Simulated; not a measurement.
Computed results, one entry a study.

```json
{"subject": "V2NO2 MXene monolayer in a perpendicular field", "lattice_ang": [[2.8847, -0.0, -0.0], [-1.4424, 2.4983, 0.0], [0.0, 0.0, 22.3199]], "atoms": [["O", 0.3333, 0.6667, 0.4032], ["V", 0.6667, 0.3333, 0.448], ["N", 0.0, 0.0, 0.5], ["V", 0.3333, 0.6667, 0.552], ["O", 0.6667, 0.3333, 0.5968]], "method": "plane-wave DFT, PBE-D3(BJ), built-in PAW (and 1 further level or step)", "program": "unnamed code", "settings_of_one_run": "cutoff 420 eV, 18×18×1 k-mesh, smearing width 0.05 eV, collinear spin, 1 layers, stack V2NO2 MXene monolayer, starting moments 0 0.13 0 0.13 0 μB", "cost": "8 runs, 9 min in all on 2 threads of Intel Xeon Platinum 8488C (Sapphire Rapids), shared host (the runs of this entry)", "notes": "The run is spin-polarised, with a total moment of 0.00 μB a cell (absolute 1.53). The program’s warnings: seeded moment not kept, stability check not made and xc potential rough in thin density. The MXene’s terminations sit over the metal atoms of its far layer; the site over carbon or nitrogen, which some compounds prefer, was not run.", "results": {"gap_without_field": "none", "work_function_upper_face": "6.30 eV", "equivalent_conductor_thickness_atoms_held": "5.41 Å"}}
```

[Logs are printed without paths, hosts, clocks, repeated set-up lines and the standing remarks that a program may print on its own settings, such as how far it seeks lower states.]

[Hosts, paths, dates, database ids (printed as entryN), source tags and the programs' standing remarks are cut or masked in the printed files.]

[Maps of the electrostatic potential energy from the program leave out the sawtooth potential of an applied field or a dipole correction, so their vacuum need not be flat; planar profiles and work functions include it.]
